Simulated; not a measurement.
# Dielectric response of CaF2 (111) films, part 3 of 5

Wanted: ε of fluorite CaF2 (111) by finite fields on slabs, and the band edges against the vacuum where run.

Plane-wave DFT, PBE, built-in PAW (the session's first sound run).

So far, gap on the k-mesh (eV): step 2 (relaxing the slab, 6 atoms, units 2) 6.62; step 3 (applied field, field 0.1 V/Å) 6.50; step 4 (applied field, field -0.1 V/Å) 6.50; step 6 (field 0.05 V/Å, other threshold, other force threshold) 6.61; step 7 (field -0.05 V/Å, other threshold, other force threshold) 6.61.

## (9) Relaxing the slab, 9 atoms, units 3

This step: plane-wave DFT, PBE, built-in PAW.

System of this step: CaF2 (111), 3 units. The cell holds 9 atoms: 6 F and 3 Ca. Its edges and angles: a = 3.861 Å, b = 3.861 Å, c = 25.881 Å, α = 90.0°, β = 90.0°, γ = 120.0°. It derives from CaF2 (fluorite CaF2). Vacuum lies along c.

The next thickness, treated alike, so that differences show the interior and the faces cancel.

File input.yaml:

```yaml
crystal:
  lattice:
    - [3.86080303, 0.0, 0.0]
    - [-1.93040151, 3.3435535, 0.0]
    - [0.0, 0.0, 25.8808311744]
  atoms:
    - { symbol: F, position: [0.66666667, 0.33333333, 0.3477477187] }
    - { symbol: Ca, position: [0.33333333, 0.66666667, 0.378198175] }
    - { symbol: F, position: [0.0, 0.0, 0.4086486312] }
    - { symbol: F, position: [0.33333333, 0.66666667, 0.4695495437] }
    - { symbol: Ca, position: [0.0, 0.0, 0.5] }
    - { symbol: F, position: [0.66666667, 0.33333333, 0.5304504563] }
    - { symbol: F, position: [0.0, 0.0, 0.5913513688] }
    - { symbol: Ca, position: [0.66666667, 0.33333333, 0.621801825] }
    - { symbol: F, position: [0.33333333, 0.66666667, 0.6522522813] }
kpoints:
  mp_grid: { grid: [12, 12, 1] }
hamiltonian:
  xc: pbe
scf:
  occupations: { method: fixed }
  convergence: { dr2_threshold: 1.0e-09 }
efield:
  axis: 3
  dipole_correction: true
  ramp_position: 0.97
  ramp_width: 0.06
relax:
  f_tol: 0.003
  max_steps: 100
output:
  eigenvalues: true
  write_potential: true
  write_density: true
  volumetric_format: npy
  elf: true
```

Run with:

```
dft run input.yaml --threads 4 --pin off --max-ram 12288MiB --backend cpu --events-out ev --progress --plain --runs-dir out
```

Numbers of over 12 decimals in the logs are rounded to 6 here.

The program printed:

```text
[...]
Crystal: 9 atoms, lattice volume = 334.091 Å³
Basis set: ecut = 420 eV, 6591 PW (Γ), exchange–correlation on 54×54×360 points (8 copies of the dense FFT grid, shifted against one another)
Bands: 45, of which v1, the nominal top of the filled ones, is band 36 counted from 1 (35 counted from 0)
Symmetry: 6 space group operations
[...]
- { symbol: F, position: [0.333333, 0.666667, 0.468559] }
    - { symbol: Ca, position: [0, 0, 0.500000] }
    - { symbol: F, position: [0.666667, 0.333333, 0.531441] }
    - { symbol: F, position: [2.1462798329891138e-19, 2.1462798329884975e-19, 0.592217] }
    - { symbol: Ca, position: [0.666667, 0.333333, 0.623598] }
    - { symbol: F, position: [0.333333, 0.666667, 0.655618] }
[key lines of the parts left out:]
SCF converged after 6 iterations
Free energy (F): -10318.865905 eV
Fermi energy:    -3.904254 eV
Dipole field:    D = 0.000000 V/Å  (p = 0.000000 e·Å, saw-weighted, corrected)
Work function:   Φ+ = 8.1340 eV   Φ− = 8.1340 eV
```

Run time: 40 s. Hardware: 4 threads of Arm Neoverse V1, shared host; peak memory 0.81 GiB; 2.6 min of CPU time.

Relaxation path:

| step | energy less that of the first step (eV) | largest force component (eV/Å) |
| --- | --- | --- |
| 1 | 0.0000 | 0.1692 |
| 2 | -0.0127 | 0.0634 |
| 3 | -0.0143 | 0.0195 |
| 4 | -0.0145 | 0.0080 |
| 5 | -0.0145 | 0.0011 |

The run keeps the 6 symmetry operations that it works with, so distortions that break them were not tested.

The atoms that moved most (Å):

```csv
atom,dx,dy,dz,length
F9,0.000,0.000,0.087,0.087
F1,0.000,0.000,-0.087,0.087
Ca2,0.000,0.000,-0.046,0.046
Ca8,0.000,0.000,0.046,0.046
F4,0.000,0.000,-0.026,0.026
F6,0.000,0.000,0.026,0.026
F7,0.000,0.000,0.022,0.022
F3,0.000,0.000,-0.022,0.022
```

The relaxation took 5 steps and lowered the energy by 0.014 eV; the largest force on the free atoms ends at 0.0011 eV/Å.

The gap is 6.70 eV, with the valence edge 8.13 eV and the conduction edge 1.43 eV under the upper vacuum level.

## (10) Atoms held, 9 atoms, units 3, field 0.1 V/Å

File input.yaml:

```yaml
crystal:
  lattice:
    - [3.8608030283, -2.9e-09, 0.0]
    - [-1.9304015116, 3.3435535029, 0.0]
    - [0.0, 0.0, 25.8808311744]
  atoms:
    - { symbol: F, position: [0.6666666667, 0.3333333333, 0.3443817003] }
    - { symbol: Ca, position: [0.3333333333, 0.6666666667, 0.3764016717] }
    - { symbol: F, position: [0.0, 0.0, 0.4077834708] }
    - { symbol: F, position: [0.3333333333, 0.6666666667, 0.4685589509] }
    - { symbol: Ca, position: [0.0, 0.0, 0.5000000001] }
    - { symbol: F, position: [0.6666666667, 0.3333333333, 0.5314410487] }
    - { symbol: F, position: [0.0, 0.0, 0.5922165295] }
    - { symbol: Ca, position: [0.6666666667, 0.3333333333, 0.6235983281] }
    - { symbol: F, position: [0.3333333333, 0.6666666667, 0.6556182999] }
kpoints:
  mp_grid: { grid: [12, 12, 1] }
hamiltonian:
  xc: pbe
scf:
  occupations: { method: fixed }
  convergence: { dr2_threshold: 1.0e-10 }
efield:
  axis: 3
  dipole_correction: true
  ramp_position: 0.9505
  ramp_width: 0.099
  amplitude: 0.1
output:
  write_potential: true
  write_density: true
  volumetric_format: npy
```

The program printed:

```text
[...]
Crystal: 9 atoms, lattice volume = 334.091 Å³
Basis set: ecut = 420 eV, 6591 PW (Γ)
Bands: 45, of which v1, the nominal top of the filled ones, is band 36 counted from 1 (35 counted from 0)
Symmetry: 6 space group operations
k-points: 19 of 144 (time reversal used)
[...]
k-point 0: bands = [... 32 lower, -4.2834, -4.0466, -3.9979, -3.9979, 2.6145, 3.1347, 3.8288, 4.2421, ... 5 higher]
  k-point 1: bands = [... 32 lower, -4.2906, -4.0330, -4.0074, -4.0002, 2.7252, 3.2484, 3.9307, 4.3244, ... 5 higher]
  k-point 2: bands = [... 32 lower, -4.2625, -4.0438, -4.0360, -3.9510, 3.0296, 3.5620, 4.2264, 4.4978, ... 5 higher]
  k-point 18: bands = [... 32 lower, -4.1340, -4.0868, -4.0184, -3.8254, 4.4236, 4.5470, 4.7099, 4.9299, ... 5 higher]
[key lines of the parts left out:]
SCF converged after 12 iterations
Free energy (F): -10318.868375 eV
Fermi energy:    -3.782489 eV
Dipole field:    D = 0.021431 V/Å  (p = 0.039567 e·Å, saw-weighted, corrected)
```

Wall time 11 s (4 threads); peak memory 0.8 GiB.

The dipole is 0.0396 e·Å, and the gap on the mesh 6.397 eV.

## (11) Single point, 9 atoms, units 3, field -0.1 V/Å

input.yaml: that of step 10 with these lines changed.

```diff
@@ -27,3 +27,3 @@
   ramp_width: 0.099
-  amplitude: 0.1
+  amplitude: -0.1
 output:
```

The program printed:

```text
[...]
Crystal: 9 atoms, lattice volume = 334.091 Å³
Basis set: ecut = 420 eV, 6591 PW (Γ)
Bands: 45, of which v1, the nominal top of the filled ones, is band 36 counted from 1 (35 counted from 0)
Symmetry: 6 space group operations
k-points: 19 of 144 (time reversal used)
[...]
k-point 0: bands = [... 32 lower, -4.2834, -4.0466, -3.9979, -3.9979, 2.6145, 3.1347, 3.8288, 4.2421, ... 5 higher]
  k-point 1: bands = [... 32 lower, -4.2906, -4.0330, -4.0074, -4.0002, 2.7252, 3.2484, 3.9307, 4.3244, ... 5 higher]
  k-point 2: bands = [... 32 lower, -4.2625, -4.0438, -4.0360, -3.9510, 3.0296, 3.5620, 4.2264, 4.4978, ... 5 higher]
  k-point 18: bands = [... 32 lower, -4.1340, -4.0868, -4.0184, -3.8254, 4.4236, 4.5470, 4.7099, 4.9299, ... 5 higher]
[key lines of the parts left out:]
SCF converged after 12 iterations
Free energy (F): -10318.868375 eV
Fermi energy:    -3.782489 eV
Dipole field:    D = -0.021431 V/Å  (p = -0.039567 e·Å, saw-weighted, corrected)
```

Wall time 11 s (4 threads); peak memory 0.8 GiB; 43 s of CPU time.

The dipole is -0.0396 e·Å, and the gap on the mesh 6.397 eV.

## (12) Response with the atoms held, 9 atoms, units 3

This step: plane-wave DFT, PBE, built-in PAW; response to a field along the normal, atoms held.

Local field over the applied field, running mean. From the potentials at -0.1 and 0.1 V/Å; running mean over 3.152 Å, taken twice. Table of local field over applied field by z:

```csv
z (Å),local field over applied field
4.5,0.998
5.0,0.993
5.5,0.982
6.0,0.959
6.5,0.921
7.0,0.867
7.5,0.800
8.0,0.723
8.5,0.645
9.0,0.575
9.5,0.519
10.0,0.479
10.5,0.454
11.0,0.442
11.5,0.438
12.0,0.437
12.5,0.438
13.0,0.438
13.5,0.438
14.0,0.437
14.5,0.438
15.0,0.444
15.5,0.459
16.0,0.487
16.5,0.531
17.0,0.591
17.5,0.663
18.0,0.742
18.5,0.817
19.0,0.881
19.5,0.931
20.0,0.965
20.5,0.985
21.0,0.995
21.5,0.994
```

The induced dipole is that of a conductor 5.55 Å thick.

## (13) Relaxing in the field, 9 atoms, units 3, field 0.05 V/Å

This step: plane-wave DFT, PBE, built-in PAW.

The same pair of relaxations in the field for this thickness.

input.yaml: that of step 11 with these lines changed.

```diff
@@ -25,5 +25,8 @@
   dipole_correction: true
-  ramp_position: 0.9505
-  ramp_width: 0.099
-  amplitude: -0.1
+  ramp_position: 0.97
+  ramp_width: 0.06
+  amplitude: 0.05
+relax:
+  f_tol: 0.0006
+  max_steps: 70
 output:
```

The program printed:

```text
[...]
Crystal: 9 atoms, lattice volume = 334.091 Å³
Basis set: ecut = 420 eV, 6591 PW (Γ), exchange–correlation on 54×54×360 points (8 copies of the dense FFT grid, shifted against one another)
Bands: 45, of which v1, the nominal top of the filled ones, is band 36 counted from 1 (35 counted from 0)
Symmetry: 6 space group operations
k-points: 19 of 144 (time reversal used)
[...]
- { symbol: Ca, position: [0.333333, 0.666667, 0.376499] }
    - { symbol: F, position: [0, 0, 0.407746] }
    - { symbol: F, position: [0.333333, 0.666667, 0.468527] }
    - { symbol: Ca, position: [-1.1149867116388156e-19, 0, 0.500111] }
    - { symbol: F, position: [0.666667, 0.333333, 0.531424] }
    - { symbol: F, position: [0, 0, 0.592193] }
    - { symbol: Ca, position: [0.666667, 0.333333, 0.623720] }
    - { symbol: F, position: [0.333333, 0.666667, 0.655517] }
[key lines of the parts left out:]
SCF converged after 5 iterations
Free energy (F): -10318.866722 eV
Fermi energy:    -3.899735 eV
Dipole field:    D = 0.017675 V/Å  (p = 0.032634 e·Å, saw-weighted, corrected)
```

The job ended after 24 s (4 threads; peak memory 0.75 GiB; 92 s of CPU time).

Hardly anything moved in the relaxation; the energy changed by under 0.2 meV an atom.

The relaxation took 4 steps and lowered the energy by 3.2e-4 eV; the largest force on the free atoms ends at 2.2e-4 eV/Å.

The dipole is 0.0326 e·Å, and the gap on the mesh 6.682 eV.

## (14) Relaxing in the field, 9 atoms, units 3, field -0.05 V/Å

The opposite sign, again from the field-free geometry; the difference of the two cancels what relaxes without a field.

input.yaml: that of step 13 with these lines changed.

```diff
@@ -27,3 +27,3 @@
   ramp_width: 0.06
-  amplitude: 0.05
+  amplitude: -0.05
 relax:
```

The program printed:

```text
[...]
Crystal: 9 atoms, lattice volume = 334.091 Å³
Basis set: ecut = 420 eV, 6591 PW (Γ), exchange–correlation on 54×54×360 points (8 copies of the dense FFT grid, shifted against one another)
Bands: 45, of which v1, the nominal top of the filled ones, is band 36 counted from 1 (35 counted from 0)
Symmetry: 6 space group operations
k-points: 19 of 144 (time reversal used)
[...]
- { symbol: Ca, position: [0.333333, 0.666667, 0.376280] }
    - { symbol: F, position: [0, 0, 0.407807] }
    - { symbol: F, position: [0.333333, 0.666667, 0.468576] }
    - { symbol: Ca, position: [1.1149898027872295e-19, 0, 0.499889] }
    - { symbol: F, position: [0.666667, 0.333333, 0.531473] }
    - { symbol: F, position: [0, 0, 0.592254] }
    - { symbol: Ca, position: [0.666667, 0.333333, 0.623501] }
    - { symbol: F, position: [0.333333, 0.666667, 0.655737] }
[key lines of the parts left out:]
SCF converged after 5 iterations
Free energy (F): -10318.866722 eV
Fermi energy:    -3.899735 eV
Dipole field:    D = -0.017675 V/Å  (p = -0.032634 e·Å, saw-weighted, corrected)
```

The job ended after 24 s (4 threads; peak memory 0.75 GiB; 93 s of CPU time).

No atom moved by 0.005 Å in the relaxation.

The relaxation took 4 steps and lowered the energy by 3.2e-4 eV; the largest force on the free atoms ends at 2.2e-4 eV/Å.

The dipole is -0.0326 e·Å, and the gap on the mesh 6.682 eV.

## (15) Response with the atoms relaxed, 9 atoms, units 3

This step: plane-wave DFT, PBE, built-in PAW; response to a field along the normal, atoms relaxed.

Local field over the applied field, running mean. From the potentials at -0.05 and 0.05 V/Å; running mean over 3.152 Å, taken twice. Table of local field over applied field by z:

z (Å), local field over applied field and a bar:
```
      4.5      0.997 ##############################
      5.0      0.990 ##############################
      5.5      0.956 #############################
      6.0      0.937 ############################
      6.5      0.915 ###########################
      7.0      0.804 ########################
      7.5      0.654 ###################
      8.0      0.516 ##############
      8.5      0.406 ##########
      9.0      0.294 #######
      9.5      0.146 ##
     10.0      0.090 
     10.5      0.098 
     11.0      0.099 
     11.5      0.097 
     12.0      0.089 
     12.5      0.102 
     13.0      0.112 #
     13.5      0.097 
     14.0      0.089 
     14.5      0.099 
     15.0      0.100 
     15.5      0.095 
     16.0      0.093 
     16.5      0.179 ###
     17.0      0.326 ########
     17.5      0.428 ###########
     18.0      0.548 ###############
     18.5      0.689 ####################
     19.0      0.837 #########################
     19.5      0.926 ############################
     20.0      0.938 ############################
     20.5      0.965 #############################
     21.0      0.993 ##############################
     21.5      0.998 ##############################
```

The induced dipole is that of a conductor 9.15 Å thick.

## (16) Relaxation, 15 atoms, units 5

This step: plane-wave DFT, PBE, built-in PAW.

System of this step: CaF2 (111), 5 units. The cell holds 15 atoms: 10 F and 5 Ca. Cell: a = 3.861 Å, b = 3.861 Å, c = 32.185 Å, α = 90.0°, β = 90.0°, γ = 120.0°. It derives from CaF2 (fluorite CaF2). Vacuum lies along c.

The next thickness, treated alike, so that differences show the interior and the faces cancel.

File input.yaml:

```yaml
crystal:
  lattice:
    - [3.86080303, 0.0, 0.0]
    - [-1.93040151, 3.3435535, 0.0]
    - [0.0, 0.0, 32.185496114]
  atoms:
    - { symbol: F, position: [0.66666667, 0.33333333, 0.2796290593] }
    - { symbol: Ca, position: [0.33333333, 0.66666667, 0.3041147193] }
    - { symbol: F, position: [0.0, 0.0, 0.3286003794] }
    - { symbol: F, position: [0.33333333, 0.66666667, 0.3775716996] }
    - { symbol: Ca, position: [0.0, 0.0, 0.4020573597] }
    - { symbol: F, position: [0.66666667, 0.33333333, 0.4265430198] }
    - { symbol: F, position: [0.0, 0.0, 0.4755143399] }
    - { symbol: Ca, position: [0.66666667, 0.33333333, 0.5] }
    - { symbol: F, position: [0.33333333, 0.66666667, 0.5244856601] }
    - { symbol: F, position: [0.66666667, 0.33333333, 0.5734569802] }
    - { symbol: Ca, position: [0.33333333, 0.66666667, 0.5979426403] }
    - { symbol: F, position: [0.0, 0.0, 0.6224283004] }
    - { symbol: F, position: [0.33333333, 0.66666667, 0.6713996206] }
    - { symbol: Ca, position: [0.0, 0.0, 0.6958852807] }
    - { symbol: F, position: [0.66666667, 0.33333333, 0.7203709407] }
kpoints:
  mp_grid: { grid: [12, 12, 1] }
hamiltonian:
  xc: pbe
scf:
  occupations: { method: fixed }
  convergence: { dr2_threshold: 1.0e-09 }
efield:
  axis: 3
  dipole_correction: true
  ramp_position: 0.97
  ramp_width: 0.06
relax:
  f_tol: 0.003
  max_steps: 100
output:
  eigenvalues: true
  dos: { projected: true, e_range: [-7, 7] }
  write_potential: true
  write_density: true
  volumetric_format: npy
checkpoint:
  write: rel5.run
  compress: false
  write_wavefunctions: false
```

The program printed:

```text
[...]
Crystal: 15 atoms, lattice volume = 415.476 Å³
Basis set: ecut = 420 eV, 8195 PW (Γ), exchange–correlation on 54×54×432 points (8 copies of the dense FFT grid, shifted against one another)
Bands: 75, of which v1, the nominal top of the filled ones, is band 60 counted from 1 (59 counted from 0)
Symmetry: 6 space group operations
[...]
- { symbol: F, position: [0.333333, 0.666667, 0.525141] }
    - { symbol: F, position: [0.666667, 0.333333, 0.574700] }
    - { symbol: Ca, position: [0.333333, 0.666667, 0.599849] }
    - { symbol: F, position: [1.4482245162725585e-18, 0, 0.625139] }
    - { symbol: F, position: [0.333333, 0.666667, 0.673964] }
    - { symbol: Ca, position: [1.782262692513026e-18, 0, 0.699221] }
    - { symbol: F, position: [0.666667, 0.333333, 0.724961] }
[key lines of the parts left out:]
SCF converged after 8 iterations
Free energy (F): -17198.482350 eV
Fermi energy:    -2.474339 eV
Dipole field:    D = -0.000000 V/Å  (p = -0.000000 e·Å, saw-weighted, corrected)
Work function:   Φ+ = 8.1474 eV   Φ− = 8.1474 eV
```

Run time: 1.8 min. Hardware: 4 threads; peak memory 1.2 GiB.

Relaxation path:

```csv
step,energy less that of the first step (eV),largest force component (eV/Å)
1,0.0000,0.1692
2,-0.0218,0.0646
3,-0.0251,0.0250
4,-0.0255,0.0096
5,-0.0255,0.0026
```

The run keeps the 6 symmetry operations that it works with, so distortions that break them were not tested.

The atoms that moved most (Å):

```
atom     dx     dy      dz  length
  F1  0.000  0.000  -0.148   0.148
 F15  0.000  0.000   0.148   0.148
 Ca2  0.000  0.000  -0.107   0.107
Ca14  0.000  0.000   0.107   0.107
 F12  0.000  0.000   0.087   0.087
  F4  0.000  0.000  -0.087   0.087
 F13  0.000  0.000   0.083   0.083
  F3  0.000  0.000  -0.083   0.083
```

Final coordinates:

```cif
data_structure
_symmetry_space_group_name_H-M 'P 1'
_symmetry_Int_Tables_number 1
_cell_length_a 3.8608
_cell_length_b 3.8608
_cell_length_c 32.1855
_cell_angle_alpha 90.000
_cell_angle_beta 90.000
_cell_angle_gamma 120.000
_cell_volume 415.48
loop_
_atom_site_label
_atom_site_type_symbol
_atom_site_fract_x
_atom_site_fract_y
_atom_site_fract_z
_atom_site_occupancy
F1 F 0.66667 0.33333 0.27504 1
Ca2 Ca 0.33333 0.66667 0.30078 1
F3 F 0.00000 0.00000 0.32604 1
F4 F 0.33333 0.66667 0.37486 1
Ca5 Ca 0.00000 0.00000 0.40015 1
F6 F 0.66667 0.33333 0.42530 1
F7 F 0.00000 0.00000 0.47486 1
Ca8 Ca 0.66667 0.33333 0.50000 1
F9 F 0.33333 0.66667 0.52514 1
F10 F 0.66667 0.33333 0.57470 1
Ca11 Ca 0.33333 0.66667 0.59985 1
F12 F 0.00000 0.00000 0.62514 1
F13 F 0.33333 0.66667 0.67396 1
Ca14 Ca 0.00000 0.00000 0.69922 1
F15 F 0.66667 0.33333 0.72496 1
```

Running mean over 3.152 Å of the planar mean; the ramp of the sawtooth is left out. The electron's electrostatic potential energy less the highest filled level by z:

z (Å), electron's electrostatic potential energy less the highest filled level (eV) and a bar from the least value:
```
      3.5       8.15 ##############################
      4.0       8.15 ##############################
      4.5       8.15 ##############################
      5.0       8.15 ##############################
      5.5       8.14 ##############################
      6.0       8.13 ##############################
      6.5       8.06 ##############################
      7.0       7.57 ############################
      7.5       6.22 #######################
      8.0       4.36 ################
      8.5       2.42 #########
      9.0       0.79 ####
      9.5      -0.04 #
     10.0      -0.11 
     10.5      -0.03 #
     11.0      -0.03 #
     11.5      -0.05 #
     12.0      -0.10 
     12.5      -0.18 
     13.0      -0.22 
     13.5      -0.11 
     14.0      -0.03 #
     14.5      -0.02 #
     15.0      -0.04 #
     15.5      -0.13 
     16.0      -0.23 
     16.5      -0.17 
     17.0      -0.07 #
     17.5      -0.02 #
     18.0      -0.02 #
     18.5      -0.08 #
     19.0      -0.19 
     19.5      -0.21 
     20.0      -0.13 
     20.5      -0.06 #
     21.0      -0.04 #
     21.5      -0.02 #
     22.0      -0.08 #
     22.5      -0.12 
     23.0       0.37 ##
     23.5       1.74 #######
     24.0       3.63 ##############
     24.5       5.56 #####################
     25.0       7.15 ##########################
     25.5       7.97 #############################
     26.0       8.12 ##############################
     26.5       8.14 ##############################
     27.0       8.15 ##############################
     27.5       8.15 ##############################
     28.0       8.15 ##############################
     28.5       8.15 ##############################
```

The relaxation took 5 steps and lowered the energy by 0.026 eV; the largest force on the free atoms ends at 0.0026 eV/Å.

The gap is 6.77 eV, with the valence edge 8.15 eV and the conduction edge 1.38 eV under the upper vacuum level.

[end of part 3 of 5]

[Logs are printed without paths, hosts, clocks, repeated set-up lines and the standing remarks that a program may print on its own settings, such as how far it seeks lower states.]

[Hosts, paths, dates, database ids (printed as entryN), source tags and the programs' standing remarks are cut or masked in the printed files.]

[Maps of the electrostatic potential energy from the program leave out the sawtooth potential of an applied field or a dipole correction, so their vacuum need not be flat; planar profiles and work functions include it.]
